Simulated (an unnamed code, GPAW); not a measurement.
# propane-1,3-diamine between two Pd chains: relaxation, then transmission at several levels, part 2 of 4

Aim: the conductance of propane-1,3-diamine between two Pd chains after relaxation, and whether geometry, basis or functional moves it most.

GPAW 26.7.0 and the unnamed code; unnamed-code plane waves; relaxation of the junction with the lead ends held (the session's first sound run).

So far. Step 2 (Relaxing the atoms): The relaxation lowered the energy of the cell by 0.812 eV.

## (3) Plane-wave reference (PBE)

Plane waves give the reference curve, free of the bias of atom-centred orbitals.

This step: unnamed-code plane waves; Landauer transmission by layers, zero bias (unnamed code).

Contents of input.yaml:

```yaml
crystal:
  lattice:
    - [9.9799215325, 0.0, 0.0]
    - [0.0, 9.0, 0.0]
    - [0.0, 0.0, 45.9452029616]
  atoms:
    - { symbol: Pd, position: [0.5, 0.5, 0.0272063223] }
    - { symbol: Pd, position: [0.5, 0.5, 0.0816189669] }
    - { symbol: Pd, position: [0.5, 0.5, 0.1360316115] }
    - { symbol: Pd, position: [0.5, 0.5, 0.1904442561] }
    - { symbol: Pd, position: [0.5, 0.5, 0.2448569007] }
    - { symbol: Pd, position: [0.5, 0.5, 0.2992695453] }
    - { symbol: Pd, position: [0.3932617888, 0.5001287287, 0.3481055716] }
    - { symbol: Pd, position: [0.4819652016, 0.5000714004, 0.3996709997] }
    - { symbol: H, position: [0.3422637511, 0.4100929528, 0.4443817243] }
    - { symbol: H, position: [0.3436283877, 0.5918357789, 0.4444641155] }
    - { symbol: "N", position: [0.4045716097, 0.5003919598, 0.4446087094] }
    - { symbol: H, position: [0.5508232092, 0.4008165848, 0.4710477843] }
    - { symbol: H, position: [0.5521971072, 0.5967203685, 0.4711500677] }
    - { symbol: C, position: [0.4859911671, 0.4993226604, 0.4718141113] }
    - { symbol: H, position: [0.3352039563, 0.4020336444, 0.5000216399] }
    - { symbol: H, position: [0.3366471499, 0.5985314809, 0.5001229497] }
    - { symbol: C, position: [0.4020510092, 0.4996854375, 0.5000625406] }
    - { symbol: C, position: [0.486145982, 0.4985562495, 0.5282897209] }
    - { symbol: H, position: [0.5525391223, 0.5957862115, 0.529017483] }
    - { symbol: H, position: [0.5507977157, 0.3998808349, 0.5289621337] }
    - { symbol: "N", position: [0.4048589041, 0.4992582577, 0.5555128472] }
    - { symbol: H, position: [0.3439735572, 0.590742697, 0.5557270326] }
    - { symbol: H, position: [0.3424983131, 0.4090027396, 0.5557009425] }
    - { symbol: Pd, position: [0.4823673766, 0.4985739196, 0.6004339027] }
    - { symbol: Pd, position: [0.3929563624, 0.501176546, 0.65193333] }
    - { symbol: Pd, position: [0.5, 0.5, 0.7007304547] }
    - { symbol: Pd, position: [0.5, 0.5, 0.7551430993] }
    - { symbol: Pd, position: [0.5, 0.5, 0.8095557439] }
    - { symbol: Pd, position: [0.5, 0.5, 0.8639683885] }
    - { symbol: Pd, position: [0.5, 0.5, 0.9183810331] }
    - { symbol: Pd, position: [0.5, 0.5, 0.9727936777] }
kpoints:
  mp_grid: { grid: [1, 1, 2] }
hamiltonian:
  xc: pbe
scf:
  occupations: { method: fermi_dirac, width: 0.1 }
output:
  transmission:
    leads: [[0, 1]]
    e_range: [-2, 2]
    de: 0.025
    kmesh: [1, 1]
    reduced_basis: true
  write_potential: true
  write_density: true
  volumetric_format: npy
```

On the command line:

```sh
$ dft run input.yaml --threads 4 --pin off --max-ram 8192MiB --backend cpu --events-out ev --progress --plain --runs-dir out
```

Numbers of over 12 decimals in the logs are rounded to 6 here.

Output:

```text
[...]
Crystal: 31 atoms, lattice volume = 4126.766 Å³
Basis set: ecut = 420 eV, 80679 PW (Γ)
Bands: 192, of which v1, the nominal top of the filled ones, is band 160 counted from 1 (159 counted from 0)
Symmetry: 1 space group operations
[...]
k-points: 2
[...]
SCF iter   1: F=—  HF=-113209.561673 eV  |F-HF|=—  |Δ(HF+E_count)|=         —  Δρ=9.50e-3  dr2=3.47e1  ethr=1.77e-3  ⟨swp⟩=11.5  Hψ=2120  notcnv=0  defer=10
[...]
SCF iter  14: F=-113208.962160 eV  HF=-113208.962160 eV  |F-HF|=1.64e-8  |Δ(HF+E_count)|=   4.07e-9  Δρ=8.88e-7  dr2=5.59e-8  ethr=3.13e-11  ⟨swp⟩=17.0  Hψ=1463  notcnv=0
[...]
SCF 1 converged in 14 iterations: F = -113208.962160 eV  dr2 = 5.59e-8
[...]
transmission: 58 of 348 steps passed
transmission: 116 of 348 steps passed
[...]
transmission: 348 of 348 steps passed
WARN: The output density's exchange-correlation potential varies sharply where the density is thin. Do not read a vacuum level from v_tot or v_xc, or from such a field of the output density. On a cell that repeats whose density bears no net charge and no dipole along the vacuum's axis use v_es (v_loc + v_h of the components); under efield.dipole_correction with no amplitude use v_es + v_field, which holds any externa [...]
SCF converged after 14 iterations
Free energy (F): -113208.962160 eV
[...]
Internal energy: -113207.302663 eV  (E = F + TS)
E sigma→0 (E₀):  -113208.132412 eV
Entropy (-TS):   -1.659497 eV (-53.532 meV/atom)
Fermi energy:    -3.232827 eV
[...]
--- Band table (eV) ---
  k-point 0: bands = [... 156 lower, -3.3490, -3.3436, -3.3311, -3.2321, -3.2185, -3.1917, -3.1554, -3.1289, ... 28 higher]
  k-point 1: bands = [... 156 lower, -3.3518, -3.3347, -3.3323, -3.2323, -3.2147, -3.1885, -3.1594, -3.1289, ... 28 higher]
--- Transmission ---
  basis      : 795 plane waves across, 58 finite elements along
  points     : 1, standing for a mesh of 1 x 1
  filling    : by the input's occupations and mesh, since the crystals that have channels conduct as metals do. If one of these is a semiconductor, that mesh has misplaced its level
  energies   : 161 from -2.000000 to 2.000000 eV about the Fermi level, 0.025000 eV apart; the leads are filled to 0.000000 eV, and channels, transmission and decay are at 0.000000 eV
  crystal 0  : Pd1, at the sites [0, 1], period 2.5000 Å, over 30.00 Å; its Hamiltonian steps by up to 2.2 meV
    offset         : up to 0.0000 Å between an atom of the period and one for which it stands
    filled         : 11.1 meV under the level at which it is neutral
    channels       : 4.000000e0 a spin
    conductance    : 3.4409e14 S/m² at 300 K; may be off by some 0.0 % by where its bands' edges are placed, 0.1 % from the distance to neutral
  junction   : crystal 0 to crystal 0, 0.70 to 44.14 Å
    transmission   : 1.818548e-2 a spin
    error estimate : 5.013202e-6 a spin from the reduction of the transverse basis, at the most 4.927736e-4 at -1.200000 eV
    conductance    : 1.6063e12 S/m² at 300 K (1.6059e12 on every other energy)
    error estimate : 0.0 % from the energy spacing and 0.1 % from band edges of the leads and from resonances (wavevectors taken as independent; lower de), 0.0 % from the reduction of the transverse basis, 1.0 % from the steps of its leads' Hamiltonians or their offsets (lay more layers), 2.5 % from the distance to neutral
    resistance     : 6.1963e-1 Ω µm² beyond half of each lead's own
```

Wall time 7.2 min (4 threads of Arm Neoverse N1, shared host); peak memory 7 GiB.

Numbers from this step:

| Property | Result |
| --- | --- |
| free energy | -113208.9622 eV |
| lead level | 0 eV from the Fermi level |
| transmission at the Fermi level (one spin) | 0.01819 |
| open channels of the lead at the Fermi level (one spin) | 4 |
| step of the potential along the lead | 2.2 meV |
| offset of the lead | 0 Å |
| filling of the lead less its bulk value, in size | 11.1 meV |
| conductance | 0.01862 G₀ |

One spin. Transmission, zone mean against energy, zero at the Fermi level:

energy (eV), transmission, zone mean and a bar:
```
   -2.000      0.002 
   -1.800      0.003 
   -1.600      0.006 #
   -1.400      0.020 #####
   -1.200      0.115 ##############################
   -1.000      0.014 ###
   -0.800      0.017 ####
   -0.600      0.044 ###########
   -0.525      0.059 ###############
   -0.400      0.033 ########
   -0.325      0.061 ################
   -0.200      0.021 #####
    0.000      0.018 ####
    0.150      0.030 ########
    0.200      0.024 ######
    0.400      0.014 ###
    0.600      0.011 ##
    0.800      0.009 ##
    1.000      0.008 ##
    1.200      0.008 #
    1.400      0.008 ##
    1.600      0.010 ##
    1.800      0.017 ####
    2.000      0.072 ###################
```

One spin. The open channels, zone mean by energy, zero at the Fermi level:

| energy (eV) | open channels, zone mean |
| --- | --- |
| -2.000 | 3 |
| -1.900 | 3 |
| -1.800 | 3 |
| -1.700 | 3 |
| -1.600 | 3 |
| -1.500 | 3 |
| -1.400 | 3 |
| -1.300 | 3 |
| -1.200 | 3 |
| -1.100 | 5 |
| -1.000 | 5 |
| -0.900 | 5 |
| -0.800 | 5 |
| -0.700 | 5 |
| -0.600 | 5 |
| -0.500 | 4 |
| -0.400 | 4 |
| -0.300 | 4 |
| -0.200 | 4 |
| -0.100 | 4 |
| 0.000 | 4 |
| 0.100 | 4 |
| 0.200 | 1 |
| 0.300 | 1 |
| 0.400 | 1 |
| 0.500 | 1 |
| 0.600 | 1 |
| 0.700 | 1 |
| 0.800 | 1 |
| 0.900 | 1 |
| 1.000 | 1 |
| 1.100 | 1 |
| 1.200 | 1 |
| 1.300 | 1 |
| 1.400 | 1 |
| 1.500 | 1 |
| 1.600 | 1 |
| 1.700 | 1 |
| 1.800 | 1 |
| 1.900 | 1 |
| 2.000 | 1 |

Crystal 0, spin -, k parallel (0, 0); distinct values, listed up to 1.5 1/Å. Table of Im kz of the slowest decaying states by energy, zero at the Fermi level:

| energy (eV) | decay 1 (Å⁻¹) | decay 2 (Å⁻¹) | decay 3 (Å⁻¹) | decay 4 (Å⁻¹) |
| --- | --- | --- | --- | --- |
| -2.000 | 0.728 | 0.817 | 0.818 | 1.33 |
| -1.800 | 0.679 | 0.726 | 0.727 | 1.31 |
| -1.600 | 0.611 | 0.612 | 0.624 | 1.29 |
| -1.400 | 0.448 | 0.449 | 0.565 | 1.27 |
| -1.200 | 0.0308 | 0.0380 | 0.497 | 1.26 |
| -1.000 | 0.418 | 1.23 | 1.26 | 1.26 |
| -0.800 | 0.320 | 1.21 | 1.24 | 1.24 |
| -0.600 | 0.173 | 1.19 | 1.22 | 1.22 |
| -0.400 | 0.400 | 0.400 | 1.17 | 1.19 |
| -0.200 | 0.554 | 0.554 | 1.15 | 1.17 |
| 0.000 | 0.658 | 0.658 | 1.13 | 1.15 |
| 0.200 | 0.0866 | 0.0874 | 0.100 | 0.736 |
| 0.400 | 0.177 | 0.177 | 0.225 | 0.798 |
| 0.600 | 0.228 | 0.228 | 0.301 | 0.850 |
| 0.800 | 0.263 | 0.263 | 0.361 | 0.895 |
| 1.000 | 0.288 | 0.289 | 0.411 | 0.933 |
| 1.200 | 0.307 | 0.307 | 0.454 | 0.967 |
| 1.400 | 0.319 | 0.320 | 0.491 | 0.971 |
| 1.600 | 0.326 | 0.327 | 0.525 | 0.943 |
| 1.800 | 0.328 | 0.330 | 0.554 | 0.914 |
| 2.000 | 0.325 | 0.327 | 0.581 | 0.884 |

Crystal 0, spin -, k parallel (0, 0). Table of Re kz of states that move upwards by energy, zero at the Fermi level:

| energy (eV) | channel 1 (Å⁻¹) | channel 2 (Å⁻¹) | channel 3 (Å⁻¹) | channel 4 (Å⁻¹) | channel 5 (Å⁻¹) |
| --- | --- | --- | --- | --- | --- |
| -2.000 | -0.781 | -0.780 | 0.603 | - | - |
| -1.800 | -0.711 | -0.710 | 0.637 | - | - |
| -1.600 | -0.646 | -0.646 | 0.672 | - | - |
| -1.400 | -0.586 | -0.585 | 0.707 | - | - |
| -1.200 | -0.527 | -0.527 | 0.744 | - | - |
| -1.000 | -0.470 | -0.470 | 0.492 | 0.493 | 0.783 |
| -0.800 | -0.413 | -0.413 | 0.756 | 0.756 | 0.826 |
| -0.600 | -0.355 | -0.354 | 0.873 | 1.12 | 1.12 |
| -0.400 | -0.294 | -0.293 | 0.204 | 0.927 | - |
| -0.200 | -0.226 | -0.225 | 0.335 | 0.992 | - |
| 0.000 | -0.141 | -0.140 | 0.425 | 1.08 | - |
| 0.200 | 0.497 | - | - | - | - |
| 0.400 | 0.557 | - | - | - | - |
| 0.600 | 0.609 | - | - | - | - |
| 0.800 | 0.655 | - | - | - | - |
| 1.000 | 0.695 | - | - | - | - |
| 1.200 | 0.732 | - | - | - | - |
| 1.400 | 0.765 | - | - | - | - |
| 1.600 | 0.796 | - | - | - | - |
| 1.800 | 0.825 | - | - | - | - |
| 2.000 | 0.852 | - | - | - | - |

The electrostatic potential energy of an electron (with the applied field's), less the Fermi level, planar mean oscillates, so the rows of the table below give means over windows of 2 Å about each position, cut where the curve ends. Its first 14 maxima inside the range that stand out by 2 % of the span (Å: eV): 2.4: 5.06, 5.0: 5.05, 7.5: 5.05, 10.1: 5.01, 12.5: 4.96, 14.8: 4.71, 17.1: 4.43, 19.4: 3.61, 21.0: 2.50, 22.3: 2.46, 23.7: 2.46, 25.0: 2.51, 26.6: 3.61, 28.9: 4.43. Its first 14 minima: 1.3: 3.60, 3.7: 3.59, 6.3: 3.59, 8.8: 3.57, 11.2: 3.51, 13.8: 3.45, 16.1: 3.27, 18.4: 2.72, 20.5: 1.86, 21.7: 1.50, 23.0: 1.46, 24.3: 1.51, 25.6: 1.86, 27.6: 2.72.

The electrostatic potential energy of an electron (with the applied field's), less the Fermi level, planar mean by z; means over each step:

z (Å), electrostatic potential energy of an electron (with the applied field's), less the Fermi level, planar mean (eV) and a bar from the least value:
```
        0       4.57 ##############################
        2       4.43 ############################
        4       4.24 ##########################
        6       4.24 ##########################
        8       4.41 ############################
       10       4.51 #############################
       12       4.33 ###########################
       14       4.06 ########################
       16       3.86 ######################
       18       3.48 #################
       20       2.81 #########
       22       2.02 
       24       2.05 
       26       2.83 ##########
       28       3.50 #################
       30       3.87 ######################
       32       4.06 ########################
       34       4.31 ###########################
       36       4.51 #############################
       38       4.44 ############################
       40       4.25 ##########################
       42       4.23 ##########################
       44       4.41 ############################
```

The valence density, planar mean oscillates, so the rows of the table below give means over windows of 2 Å about each position, cut where the curve ends. Its first 14 maxima inside the range that stand out by 2 % of the span (Å: e/Å³): 1.3: 0.190, 3.7: 0.191, 6.3: 0.188, 8.8: 0.191, 11.2: 0.189, 13.8: 0.191, 15.9: 0.190, 18.4: 0.191, 20.4: 0.0763, 21.7: 0.0634, 23.0: 0.0632, 24.3: 0.0633, 25.6: 0.0764, 27.6: 0.191. Its first 14 minima: 2.4: 0.0136, 5.0: 0.0134, 7.5: 0.0135, 10.1: 0.0135, 12.5: 0.0134, 14.9: 0.0190, 17.2: 0.0154, 19.5: 0.0166, 21.1: 0.0429, 22.3: 0.0404, 23.7: 0.0404, 24.8: 0.0429, 26.4: 0.0166, 28.7: 0.0155.

Valence density, planar mean against z; means over each step:

| z (Å) | valence density, planar mean (e/Å³) |
| --- | --- |
| 0 | 0.0557 |
| 2 | 0.0773 |
| 4 | 0.0952 |
| 6 | 0.0952 |
| 8 | 0.0772 |
| 10 | 0.0562 |
| 12 | 0.0772 |
| 14 | 0.0965 |
| 16 | 0.0979 |
| 18 | 0.0950 |
| 20 | 0.0447 |
| 22 | 0.0512 |
| 24 | 0.0508 |
| 26 | 0.0449 |
| 28 | 0.0941 |
| 30 | 0.0980 |
| 32 | 0.0970 |
| 34 | 0.0804 |
| 36 | 0.0565 |
| 38 | 0.0739 |
| 40 | 0.0944 |
| 42 | 0.0957 |
| 44 | 0.0803 |

T at the Fermi level is 0.0182 of 4 open channels a spin.

[end of part 2 of 4]

[Logs are printed without paths, hosts, clocks, repeated set-up lines and the standing remarks that a program may print on its own settings, such as how far it seeks lower states.]

[Hosts, paths, dates, database ids (printed as entryN), source tags and the programs' standing remarks are cut or masked in the printed files.]
